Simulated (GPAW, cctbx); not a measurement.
# Be4Te3Se: deformation density and structure factors from DFT

Question: by how much does bonding change the structure factors of Be4Te3Se?

The cell is our own: ordered zincblende alloy in the eight-atom cube, 3 of 4 Se sites given to Te. All numbers below are calculated.

## Step 1: Find the equilibrium geometry

The density hangs on the geometry, so cell and atoms are relaxed first, with the symmetry held. The cutoff is set higher than for the density because stress converges slowly with plane waves.

Settings: GPAW 26.7.0, PBE, 650 eV, 4×4×4 k-points, Fermi–Dirac width 0.02 eV, BFGS to 0.02 eV/Å.

```text
cell
1.0
     5.540000000    0.000000000    0.000000000
     0.000000000    5.540000000    0.000000000
     0.000000000    0.000000000    5.540000000
Te Be Se
3 4 1
Direct
0.000000000 0.000000000 0.500000000
0.000000000 0.500000000 0.000000000
0.500000000 0.000000000 0.000000000
0.250000000 0.250000000 0.750000000
0.250000000 0.750000000 0.250000000
0.750000000 0.250000000 0.250000000
0.750000000 0.750000000 0.750000000
0.500000000 0.500000000 0.500000000
```

```console
$ OMP_NUM_THREADS=1 mpirun -n 4 gpaw python run.py > gpaw.log
```

```text
BFGS:    0      -31.347722        0.825511
BFGS:    1      -31.385075        0.735564
BFGS:    2      -31.517360        0.081877
BFGS:    3      -31.518790        0.007200
cell  5.5493 5.5493 5.5493  90.00 90.00 90.00
volume 170.890 A^3, largest force 0.003 eV/A, largest stress 0.05 GPa
```

After 3 steps the volume has changed by +0.5 % and the energy by -0.171 eV; the largest stress left is 0.05 GPa. It took 34 s on 4 cores of Intel(R) Xeon(R) CPU @ 2.60GHz (Ice Lake) (shared host), peak memory 0.92 GiB.

Relaxed structure: P-43m (no. 215), a = 5.5493 Å, b = 5.5493 Å, c = 5.5493 Å, α = 90.00°, β = 90.00°, γ = 90.00°.

```
atom  mult.       x       y       z
 Te1      3       0       0     1/2
 Se1      1     1/2     1/2     1/2
 Be1      4  0.2602  0.2602  0.7398
```

## Step 2: The all-electron density

X-rays see the whole electron density, so the PAW density is rebuilt with its core regions. Subtracting spherical free atoms from the same code cancels the cores and leaves the deformation density Δρ, the part due to bonding.

Settings: PBE, 600 eV, 4×4×4 k-points, Fermi–Dirac width 0.02 eV; primitive cell of 8 atoms.

```console
$ OMP_NUM_THREADS=1 mpirun -n 4 gpaw python run.py > gpaw.log
```

```text
|iter:   1|       0s |  -31.848878 | -0.18 |       |
|iter:   2|       1s |  -31.816846 | -2.11 | -0.96 |
|iter:   3|       1s |  -31.537957 | -1.78 | -0.99 |
...
|iter:   7|       3s |  -31.516744c| -5.77 | -3.13 |
|iter:   8|       4s |  -31.516748c| -6.96 | -3.75 |
|iter:   9|       4s |  -31.516748c| -7.89c| -4.24c|
```

```text
grid (64, 64, 64)  electrons 206.000  moved by bonding 1.601 e
deformation density beyond 0.5 A of the nuclei: max 0.130, min -0.050 e/A^3
atom        x       y       z   Voronoi charge  moment
Te1    0.0000  0.0000  0.5000      0.036       0.00
Te2    0.0000  0.5000  0.0000      0.036       0.00
Te3    0.5000  0.0000  0.0000      0.036       0.00
Se4    0.5000  0.5000  0.5000     -0.051       0.00
Be5    0.2602  0.2602  0.7398     -0.014       0.00
Be6    0.2602  0.7398  0.2602     -0.014       0.00
Be7    0.7398  0.2602  0.2602     -0.014       0.00
Be8    0.7398  0.7398  0.7398     -0.014       0.00
mean inner potential of superposed free atoms 14.563 V
total magnetic moment 0.000 muB
```

Deformation density in a plane through the shortest contact of the Se atom at the origin, in 0.01 e/Å³ (clipped at ±99); x from -1.6 to 3.9 Å, y from 2.4 down to -2.4 Å:

```text
  7   4   .   .  -2  -3  -2  -2  -1  -1  -1  -1  -1  -1  -1  -1
  6   5   .   .  -3  -4  -2  -2  -1  -1  -1  -1  -1  -1  -1  -1
  1  -1   2   4   2   0  -1  -1  -2  -2  -2  -1  -1  -1  -1  -1
 -1   0   4  10  10   4   1   0  -1  -3  -3  -2   0   0  -1  -1
 -1   1   5  11   9   3   1   2   0  -3  -4  -2   0   0  -1  -1
 -1  -1   0  -1   .  -4   1   8   6   0   2   .   0  -2  -2  -1
 -2  -2  -4  -4   .   .   2  13  10   4   .   .   1  -3  -2  -2
 -1  -1  -2  -3   .  -3   1   8   6   1   4   .   2  -1  -1  -1
 -1  -1   0   1  -2  -4  -2   1   1  -1   1   6   8   5   2   0
 -1  -1   0   0  -1  -2  -2  -1  -1   0   3   9  11   7   2   0
 -1  -1  -1  -1  -1  -1  -1  -1  -1  -1   1   4   2  -3  -3   0
 -1  -1  -1  -1  -1  -1  -1  -1  -1  -2  -2  -2  -1   .   .   0
 -1  -1  -1  -1  -1  -1  -1  -1  -2  -2  -3  -3   .   .   .  -1
```

Atoms in or within 0.15 Å of the plane: Te (3.2, -2.3), Se (0.0, 0.0), Be (-0.8, 2.2), Be (2.3, 0.0) Å. Dots mark points within about 0.45 Å of a nucleus; large values next to them are atomic features.

Se gains most (-0.05 e) and Te loses most (+0.04 e); Se is the most electronegative element, but the order of the others doesn't follow electronegativity. Such charges fall far short of formal ones, since overlapping free atoms already put density on their neighbours. Along the shortest contact from the Se atom at the map's origin, Se–Be at 2.30 Å, Δρ is +0.12 e/Å³ at the midpoint and highest, +0.13, 1.04 Å from Se (points within 0.5 Å of a nucleus left out): a bond charge, the mark of covalency. At the midpoints of other shortest contacts it is +0.11 (Te–Be, 2.44 Å) e/Å³. Point values carry grid noise of about 0.01 e/Å³. The run needed 9 iterations, 11 s.

## Step 3: Structure factors

The Fourier components of Δρ, added to those of the free atoms, give the static X-ray structure factors; the Mott–Bethe relation turns them into the Fourier components V of the potential that fast electrons feel.

```text
static structure factors of the conventional cell: F in electrons, V (Mott-Bethe) in volts
   h  k  l      d  |F| table  |F| free   |F| DFT   change   |V| free  |V| DFT  change %
   0  1  0  5.5493    16.091    16.112    16.120    0.008     0.709    0.702     -0.9
   0  1  1  3.9239    16.101    16.124    16.095   -0.029     0.748    0.760      1.6
   1  1  1  3.2039   162.512   162.622   163.108    0.487     7.811    7.655     -2.0
   0  2  0  2.7747   147.697   147.750   147.599   -0.150     5.448    5.479      0.6
   0  2  1  2.4817    15.164    15.176    15.123   -0.053     0.635    0.644      1.4
   1  2  1  2.2655    14.330    14.344    14.279   -0.066     0.537    0.547      1.9
   0  2  2  1.9620   147.271   147.315   147.157   -0.157     6.032    6.048      0.3
   1  2  2  1.8498    12.874    12.905    12.929    0.024     0.375    0.373     -0.6
   0  3  0  1.8498    14.675    14.704    14.669   -0.035     0.584    0.588      0.6
   0  3  1  1.7548    13.137    13.170    13.178    0.008     0.415    0.415     -0.2
   1  3  1  1.6732   131.907   131.884   131.547   -0.337     4.428    4.454      0.6
   2  2  2  1.6019   122.835   122.820   122.756   -0.064     3.550    3.555      0.1
   0  3  2  1.5391    11.089    11.130    11.158    0.028     0.243    0.241     -0.7
   1  3  2  1.4831    12.079    12.114    12.170    0.057     0.345    0.342     -0.9
```

The largest X-ray change is +0.49 e on 111, 0.3 % of |F|. For electrons V goes as (Z − F)/g², so a change of F counts against Z − F, which is small at low angle and wherever the atoms' terms cancel: |V| of 111 moves by -2.0 % (7.81 to 7.66 V) against +0.3 % in |F|. The tabulated Hartree–Fock atoms differ from the free DFT atoms by up to 0.11 e, so the choice of reference atom matters too.

## Step 4: Answer

Bonding moves 1.60 e in the primitive cell of Be4Te3Se and changes the structure factors of the conventional cell in the table above by at most 0.49 e (111, 0.3 %), and among reflections above 2 % of the strongest by up to 0.5 % (132). The shortest bond, Se–Be, has Δρ = +0.12 e/Å³ at its midpoint, a covalent bond charge. Limits: static density, frozen cores, no spin–orbit coupling.

[Outputs are excerpts: Python notices, other lines and further rows are left out; steps that failed or that the build refused (PBEsol, TPSS) are not shown.]

[Logs are printed without paths, hosts, clocks, repeated set-up lines and the standing remarks that a program may print on its own settings, such as how far it seeks lower states.]
